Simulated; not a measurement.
# Barriers and T(E) in SiC/Mg

Is SiC/Mg a contact for electrons or for holes? The semiconductor is SiC zinc blende(111), undoped, with its far face capped by hydrogen, and the metal is Mg hcp(0001), with SiC wurtzite(0001) between them (whole bilayers). After relaxation the nearest pair at the metal is Mg–Si at 2.92 Å, at a slant. The common net has a side of 3.094 Å, which strains the semiconductor by -0.1 %, the layer between by +0.1 % and the metal by -3.0 %, against typed lattice constants near PBE's. The first steps treat the bulk crystals alone.

Program: an electronic-structure code. Level of theory: PBE DFT, plane waves, PAW files, in the first sound run; inputs show where later runs differ. Results are calculated unless marked as measured.

## Step 1: The starting structure

The structure is cubic, space group F-43m (No. 216). The conventional cell has a = 4.378 Å, b = 4.378 Å, c = 4.378 Å, α = 90.00°, β = 90.00°, γ = 90.00°. Nearest to Si lie 4 C at 1.90 Å. Nearest to C lie 4 Si at 1.90 Å. Farther neighbours are not listed. That group holds within 0.01 Å; judged at 0.001 Å it is R3m (No. 160).

## Step 2: Layer spacing of the electrode, 6 atoms, electrode SiC zinc blende(111)

The electrode is held to the junction's net and relaxed along the normal; its spacing is used for the ideal lead layers.

Input file input.yaml:

```yaml
crystal:
  lattice:
    - [3.094, 0.0, 0.0]
    - [-1.547, 2.6794825993, 0.0]
    - [0.0, 0.0, 7.5917454282]
  atoms:
    - { symbol: Si, position: [0.0, 0.0, 0.0] }
    - { symbol: C, position: [0.0, 0.0, 0.25] }
    - { symbol: Si, position: [0.3333333333, 0.6666666667, 0.3333333333] }
    - { symbol: C, position: [0.3333333333, 0.6666666667, 0.5833333333] }
    - { symbol: Si, position: [0.6666666667, 0.3333333333, 0.6666666667] }
    - { symbol: C, position: [0.6666666667, 0.3333333333, 0.9166666667] }
kpoints:
  mp_grid: { grid: [12, 12, 4] }
scf:
  occupations: { method: fermi_dirac, width: 0.1 }
  max_iter: 150
hamiltonian:
  xc: pbe
relax:
  f_tol: 0.01
  max_steps: 40
  cell: { fix: [a, b, angles] }
```

The run is started by

```console
$ dft run input.yaml --threads 4 --pin off --max-ram 10240MiB --backend cpu --events-out ev --progress --plain --runs-dir out
```

Numbers of over 12 decimals in the logs are rounded to 6 here.

The log of the run:

```text
Engine: dft, aarch64-unknown-linux-gnu
Pseudopotentials: kind: paw
Pseudopotential: Si, paw, valence charge 4, recommended cutoff 420 eV (normal), Si.paw
Pseudopotential: C, paw, valence charge 4, recommended cutoff 420 eV (normal), C.paw
Functional definition: PBE
  parameter kappa = 0.804
  parameter beta = 0.066725
  exchange = pbe_x(kappa = kappa, mu = beta*pi^2/3)
  correlation = pbe_c(beta = beta)
Crystal: 6 atoms, lattice volume = 62.938 Å³
Basis set: ecut = 420 eV, 1225 PW (Γ), exchange–correlation on 48×48×108 points (8 copies of the dense FFT grid, shifted against one another)
Bands: 18, of which v1, the nominal top of the filled ones, is band 12 counted from 1 (11 counted from 0)
Symmetry: 18 space group operations
Space group: R3m (ITA 160), of the structure as read, at distance tolerance 4.0e-5 Å
k-points: 69 of 576 (time reversal used)
Non-local potential: Si, projectors of the file, l = 0: 2, l = 1: 2, l = 2: 2
Non-local potential: C, projectors of the file, l = 0: 2, l = 1: 2, l = 2: 1
PAW form: soft (Blöchl's): semilocal exchange-correlation on the pseudo side does not see the compensation charge
PAW one-centre angular grid: Si, 110 points (default); XC on 64 Gauss nodes
PAW one-centre angular grid: C, 110 points (default); XC on 64 Gauss nodes
Initial density: superposition of atomic densities (neutral atoms: chi_scale 0, normalization atom), corrected by the library's trained network
Initial wavefunctions: pseudopotential atomic-orbital guess
Functional: x = pbe(κ = 0.804, μ = 0.219515), c = pbe(β = 0.066725)
SCF iter   1: F=—  HF=-2661.480344 eV  |F-HF|=—  |Δ(HF+E_count)|=         —  Δρ=2.37e-3  dr2=3.75e-3  ethr=1.77e-3  ⟨swp⟩=5.7  Hψ=7159  notcnv=0
preconditioner: auto → none  [insulator: Δε(μ)=1.344 eV  Ē_g=11.863 eV  σ=0.100 eV  W_gap=1.00  n_scr=4 (ndim 8)  ℏωp=22.9 eV  f_vac=0.000  D(μ)=0.00/eV (n_scr^D=0)  ε∞_Penn≈4.7]
SCF iter   2: F=—  HF=-2661.480273 eV  |F-HF|=—  |Δ(HF+E_count)|=   7.14e-5  Δρ=5.54e-4  dr2=5.81e-5  ethr=1.56e-5  ⟨swp⟩=2.3  Hψ=2583  notcnv=0
SCF iter   3: F=—  HF=-2661.480439 eV  |F-HF|=—  |Δ(HF+E_count)|=   1.66e-4  Δρ=2.58e-4  dr2=1.19e-5  ethr=2.42e-7  ⟨swp⟩=2.7  Hψ=1972  notcnv=0
iter 4 did not close the SCF: its close was put off for the readings that it lacked (scf_convergence_deferred on its scf_iter line)
SCF iter   4: F=-2661.480485 eV  HF=-2661.480485 eV  |F-HF|=1.87e-7  |Δ(HF+E_count)|=   4.60e-5  Δρ=1.36e-5  dr2=5.18e-8  ethr=4.98e-8  ⟨swp⟩=2.0  Hψ=1946  notcnv=0
iter 5 did not close the SCF: its close was put off for the readings that it lacked (scf_convergence_deferred on its scf_iter line)
SCF iter   5: F=-2661.480485 eV  HF=-2661.480485 eV  |F-HF|=7.03e-10  |Δ(HF+E_count)|=   2.11e-7  Δρ=1.50e-6  dr2=9.52e-10  ethr=2.16e-10  ⟨swp⟩=2.0  Hψ=1963  notcnv=0
SCF iter   6: F=-2661.480485 eV  HF=-2661.480485 eV  |F-HF|=3.27e-11  |Δ(HF+E_count)|=  8.39e-10  Δρ=2.56e-7  dr2=2.47e-11  ethr=3.97e-12  ⟨swp⟩=1.3  Hψ=3472  notcnv=0
SCF 1 converged in 6 iterations: F = -2661.480485 eV  dr2 = 2.47e-11
  greatest PAW one-centre occupation: 0.643 electrons in one spin orbital (limit 2), on the C atom at site 5 (counted from 0), in its partial waves of l = 0
relax step   1: F+E_penalty+E_count = -2661.48048512 eV  Δ(F+E_penalty+E_count) = +0.000e0 eV  max|allowed force component| = 1.498e-2 eV/Å  Δτ_max = 0.0000 Å  P = +0.242 GPa  Ω = 62.938 Å³  fix = [a, b, alpha, beta, gamma]  reactions: a +0.543, b +0.543 GPa  (6 SCF iters, dr2 threshold 1.00e-7 eV, accepted)
Crystal: 6 atoms, lattice volume = 62.913 Å³
Initial density: handed on by an earlier stage of this run
Initial wavefunctions: those handed on with the density
iter 1 solved again at ethr=3.79e-8 eV; its pass at ethr=3.10e-3 eV (dr2=9.11e-6 eV) is discarded
SCF iter   1: F=—  HF=-2661.480545 eV  |F-HF|=—  |Δ(HF+E_count)|=         —  Δρ=1.18e-4  dr2=9.65e-6  ethr=3.79e-8  ⟨swp⟩=2.8  Hψ=6917  notcnv=0
preconditioner: auto → none  [insulator: Δε(μ)=1.370 eV  Ē_g=11.876 eV  σ=0.100 eV  W_gap=1.00  n_scr=4 (ndim 8)  ℏωp=22.9 eV  f_vac=0.000  D(μ)=0.00/eV (n_scr^D=0)  ε∞_Penn≈4.7]
SCF iter   2: F=—  HF=-2661.480567 eV  |F-HF|=—  |Δ(HF+E_count)|=   2.18e-5  Δρ=2.96e-5  dr2=4.26e-7  ethr=3.79e-8  ⟨swp⟩=2.0  Hψ=1886  notcnv=0
iter 3 did not close the SCF: its close was put off for the readings that it lacked (scf_convergence_deferred on its scf_iter line)
SCF iter   3: F=-2661.480567 eV  HF=-2661.480567 eV  |F-HF|=4.42e-10  |Δ(HF+E_count)|=   1.12e-7  Δρ=8.35e-6  dr2=2.34e-8  ethr=1.77e-9  ⟨swp⟩=2.2  Hψ=2080  notcnv=0
iter 4 did not close the SCF: its close was put off for the readings that it lacked (scf_convergence_deferred on its scf_iter line)
SCF iter   4: F=-2661.480567 eV  HF=-2661.480567 eV  |F-HF|=4.08e-10  |Δ(HF+E_count)|=   1.33e-9  Δρ=1.42e-6  dr2=5.09e-10  ethr=9.74e-11  ⟨swp⟩=2.0  Hψ=2070  notcnv=0
iter 5 did not close the SCF: its close was put off for the readings that it lacked (scf_convergence_deferred on its scf_iter line)
SCF iter   5: F=-2661.480567 eV  HF=-2661.480567 eV  |F-HF|=9.09e-12  |Δ(HF+E_count)|=  4.51e-10  Δρ=1.64e-7  dr2=9.02e-12  ethr=2.12e-12  ⟨swp⟩=2.9  Hψ=2215  notcnv=0
SCF iter   6: F=-2661.480567 eV  HF=-2661.480567 eV  |F-HF|=4.55e-13  |Δ(HF+E_count)|=  1.00e-11  Δρ=2.63e-8  dr2=2.02e-13  ethr=1.00e-12  ⟨swp⟩=1.0  Hψ=2760  notcnv=0
SCF 2 converged in 6 iterations: F = -2661.480567 eV  dr2 = 2.02e-13
  greatest PAW one-centre occupation: 0.644 electrons in one spin orbital (limit 2), on the C atom at site 5 (counted from 0), in its partial waves of l = 0
relax step   2: F+E_penalty+E_count = -2661.48056660 eV  Δ(F+E_penalty+E_count) = -8.147e-5 eV  max|allowed force component| = 1.274e-2 eV/Å  Δτ_max = 0.0000 Å  P = +0.328 GPa  Ω = 62.913 Å³  energy of the carried Pulay correction = +4.494e-5 eV  fix = [a, b, alpha, beta, gamma]  reactions: a +0.561, b +0.561 GPa  (6 SCF iters, dr2 threshold 3.26e-7 eV, accepted)
Crystal: 6 atoms, lattice volume = 62.901 Å³
iter 1 solved again at ethr=1.58e-8 eV; its pass at ethr=3.10e-3 eV (dr2=3.79e-6 eV) is discarded
SCF iter   1: F=—  HF=-2661.480580 eV  |F-HF|=—  |Δ(HF+E_count)|=         —  Δρ=8.28e-5  dr2=4.25e-6  ethr=1.58e-8  ⟨swp⟩=2.8  Hψ=6824  notcnv=0
preconditioner: auto → none  [insulator: Δε(μ)=1.369 eV  Ē_g=11.877 eV  σ=0.100 eV  W_gap=1.00  n_scr=4 (ndim 8)  ℏωp=22.9 eV  f_vac=0.000  D(μ)=0.00/eV (n_scr^D=0)  ε∞_Penn≈4.7]
SCF iter   2: F=—  HF=-2661.480603 eV  |F-HF|=—  |Δ(HF+E_count)|=   2.22e-5  Δρ=2.41e-5  dr2=2.61e-7  ethr=1.58e-8  ⟨swp⟩=2.2  Hψ=1919  notcnv=0
iter 3 did not close the SCF: its close was put off for the readings that it lacked (scf_convergence_deferred on its scf_iter line)
SCF iter   3: F=-2661.480603 eV  HF=-2661.480603 eV  |F-HF|=5.64e-10  |Δ(HF+E_count)|=   8.60e-8  Δρ=5.36e-6  dr2=8.89e-9  ethr=1.09e-9  ⟨swp⟩=2.6  Hψ=2049  notcnv=0
iter 4 did not close the SCF: its close was put off for the readings that it lacked (scf_convergence_deferred on its scf_iter line)
SCF iter   4: F=-2661.480603 eV  HF=-2661.480603 eV  |F-HF|=1.03e-10  |Δ(HF+E_count)|=  1.59e-11  Δρ=1.23e-6  dr2=4.31e-10  ethr=3.71e-11  ⟨swp⟩=2.2  Hψ=2066  notcnv=0
iter 5 did not close the SCF: its close was put off for the readings that it lacked (scf_convergence_deferred on its scf_iter line)
SCF iter   5: F=-2661.480603 eV  HF=-2661.480603 eV  |F-HF|=5.91e-12  |Δ(HF+E_count)|=  1.30e-10  Δρ=1.23e-7  dr2=4.69e-12  ethr=1.79e-12  ⟨swp⟩=2.0  Hψ=2031  notcnv=0
SCF iter   6: F=-2661.480603 eV  HF=-2661.480603 eV  |F-HF|=4.55e-13  |Δ(HF+E_count)|=  6.37e-12  Δρ=2.13e-8  dr2=1.16e-13  ethr=1.00e-12  ⟨swp⟩=1.0  Hψ=2760  notcnv=0
SCF 3 converged in 6 iterations: F = -2661.480603 eV  dr2 = 1.16e-13
relax step   3: F+E_penalty+E_count = -2661.48060254 eV  Δ(F+E_penalty+E_count) = -3.595e-5 eV  max|allowed force component| = 4.790e-3 eV/Å  Δτ_max = 0.0002 Å  P = +0.370 GPa  Ω = 62.901 Å³  energy of the carried Pulay correction = +6.657e-5 eV  fix = [a, b, alpha, beta, gamma]  reactions: a +0.557, b +0.557 GPa  (6 SCF iters, dr2 threshold 4.73e-8 eV, accepted)
Initial wavefunctions: pseudopotential atomic-orbital guess (no wavefunctions were taken with the density)
iter 1 solved again at ethr=8.17e-8 eV; its pass at ethr=3.10e-3 eV (dr2=1.96e-5 eV) is discarded
SCF iter   1: F=—  HF=-2661.480506 eV  |F-HF|=—  |Δ(HF+E_count)|=         —  Δρ=5.32e-6  dr2=5.36e-9  ethr=8.17e-8  ⟨swp⟩=3.0  Hψ=10458  notcnv=0
eigensolver tolerance schedule: the retry pair's looser diagonalisation over-reported the residual by 3657.47 of it (diagonalisation noise at 0.11 of the residual, at the tolerance the schedule requests for it); recorded, not acted on — ethr = c·dr2/N_el stays at c = 1.0e-1
SCF iter   2: F=—  HF=-2661.480530 eV  |F-HF|=—  |Δ(HF+E_count)|=   2.43e-5  Δρ=3.03e-6  dr2=2.08e-9  ethr=2.23e-11  ⟨swp⟩=3.0  Hψ=2811  notcnv=0
SCF iter   3: F=—  HF=-2661.480530 eV  |F-HF|=—  |Δ(HF+E_count)|=  3.95e-10  Δρ=2.07e-6  dr2=7.75e-10  ethr=8.67e-12  ⟨swp⟩=1.0  Hψ=1242  notcnv=0
iter 4 did not close the SCF: its close was put off for the readings that it lacked (scf_convergence_deferred on its scf_iter line)
SCF iter   4: F=-2661.480530 eV  HF=-2661.480530 eV  |F-HF|=7.28e-12  |Δ(HF+E_count)|=  7.87e-10  Δρ=2.07e-7  dr2=1.07e-11  ethr=3.23e-12  ⟨swp⟩=2.5  Hψ=1999  notcnv=0
iter 5 did not close the SCF: its close was put off for the readings that it lacked (scf_convergence_deferred on its scf_iter line)
SCF iter   5: F=-2661.480530 eV  HF=-2661.480530 eV  |F-HF|=1.82e-12  |Δ(HF+E_count)|=  1.00e-11  Δρ=1.59e-7  dr2=8.65e-12  ethr=1.00e-12  ⟨swp⟩=1.0  Hψ=1242  notcnv=0
iter 6 did not close the SCF: its close was put off for the readings that it lacked (scf_convergence_deferred on its scf_iter line)
SCF iter   6: F=-2661.480530 eV  HF=-2661.480530 eV  |F-HF|=4.55e-13  |Δ(HF+E_count)|=  1.36e-12  Δρ=6.80e-8  dr2=1.36e-12  ethr=1.00e-12  ⟨swp⟩=1.0  Hψ=1242  notcnv=0
iter 7 did not close the SCF: its close was put off for the readings that it lacked (scf_convergence_deferred on its scf_iter line)
SCF iter   7: F=-2661.480530 eV  HF=-2661.480530 eV  |F-HF|=4.55e-13  |Δ(HF+E_count)|=  1.36e-12  Δρ=3.74e-8  dr2=4.18e-13  ethr=1.00e-12  ⟨swp⟩=1.0  Hψ=1242  notcnv=0
SCF iter   8: F=-2661.480530 eV  HF=-2661.480530 eV  |F-HF|=9.09e-13  |Δ(HF+E_count)|=    0.00e0  Δρ=8.61e-9  dr2=1.93e-14  ethr=1.00e-12  ⟨swp⟩=2.0  Hψ=3279  notcnv=0
SCF 4 converged in 8 iterations: F = -2661.480530 eV  dr2 = 1.93e-14
relax step   4: F+E_penalty+E_count = -2661.48053031 eV  Δ(F+E_penalty+E_count) = +7.223e-5 eV  max|allowed force component| = 4.775e-3 eV/Å  Δτ_max = 0.0000 Å  P = +0.368 GPa  Ω = 62.901 Å³  fix = [a, b, alpha, beta, gamma]  reactions: a +0.557, b +0.557 GPa  stress off target by 9.71e-3 GPa on what of the cell is left free  SCF on the basis re-selected at this cell (its energy is not comparable with the rows above)  (8 SCF iters)
basis re-selected at this cell: Δ(F+E_penalty+E_count) = +7.223e-5 eV, ΔP = -0.002 GPa vs the last step (what re-selecting the basis moved, of the pressure what is left beyond the Pulay correction that the steps carried, after the strain that the cell walked since its last selection, with what the two solves' SCF thresholds leave and, on support functions, any second-order correction that the steps lacked; it is no m [...]
SCF converged after 8 iterations
Free energy (F): -2661.480530 eV
Harris-Foulkes:  -2661.480530 eV  (|F-HF|=9.09e-13)
Internal energy: -2661.480476 eV  (E = F + TS)
E sigma→0 (E₀):  -2661.480503 eV
Entropy (-TS):   -0.000055 eV (-0.009 meV/atom)
Fermi energy:    10.092972 eV
--- Per-component energies (eV) ---
  E_band       = 82.931465
  E_kinetic    = 405.028776
  E_local      = -315.632141  (includes V_loc(G=0)·N_el)
  E_nonlocal   = 155.055286
  E_hartree    = 96.558482
  E_xc         = -315.802953
  E_vxc        = -327.189392  (∫ρ·V_xc dr)
  E_paw        = -1836.087335  (= ΣΔE_a)
  E_vpaw       = -27.448063  (= ΣTr[D̂ρ^β])
  E_aug_tail   = 0.000034  (compensation charges beyond the density's cutoff)
  E_ewald      = -850.600625
  E_smearing   = -0.000055  (= −TS)
  E_closure    = 0.000000  (closes the sum)
  Σ components = -2661.480530   (vs F -2661.480530, Δ=0.00e0)
--- Forces (eV/Å), atoms counted from 1 ---
  atom   1  Si    -0.00000000     0.00000000     0.00477465
  atom   2  C      0.00000000    -0.00000000    -0.00477448
  atom   3  Si    -0.00000000     0.00000000     0.00477465
  atom   4  C     -0.00000000    -0.00000000    -0.00477448
  atom   5  Si     0.00000000     0.00000000     0.00477465
  atom   6  C     -0.00000000    -0.00000000    -0.00477448
  max |Σ_I F_I| component: 4.97e-7 eV/Å
--- Stress (GPa, compression-positive) ---
        0.556847       0.000000       0.000000
        0.000000       0.556847      -0.000000
        0.000000      -0.000000      -0.009706
  P = ⅓ Tr σ = 0.3680 GPa (3.680 kbar)
--- Relaxed structure (3 steps of the walk, 3 accepted, 1 SCFs on fresh bases) ---
  F+E_penalty+E_count = -2661.48053031 eV   max|allowed force component| = 4.775e-3 eV/Å   (the final SCF, on the basis selected at the relaxed cell)
  cell:  # Å, volume = 62.9007 Å³
    - [3.094000, 0, 0]
    - [-1.547000, 2.679483, 0]
    - [0, 0, 7.587241]
  atoms:
    - { symbol: Si, position: [0, 0, 1.8037800323040147e-5] }
    - { symbol: C, position: [0, 0, 0.249982] }
    - { symbol: Si, position: [0.333333, 0.666667, 0.333351] }
    - { symbol: C, position: [0.333333, 0.666667, 0.583315] }
    - { symbol: Si, position: [0.666667, 0.333333, 0.666685] }
    - { symbol: C, position: [0.666667, 0.333333, 0.916649] }
```

Elapsed: 8 s, on 4 threads of Arm Neoverse V1, shared host; peak memory 0.42 GiB.

Little changed from the start: no atom moved by 0.005 Å and no cell edge by 0.1 %.

Numbers from this step:

```yaml
free_energy: -2661.4805 eV
fermi_energy: 10.09 eV
pressure: 0.3680 GPa
```

(Continued in part 2 of 5.)

[Logs are printed without paths, hosts, clocks, repeated set-up lines and the standing remarks that a program may print on its own settings, such as how far it seeks lower states.]

[Hosts, paths, dates, database ids (printed as entryN), source tags and the programs' standing remarks are cut or masked in the printed files.]
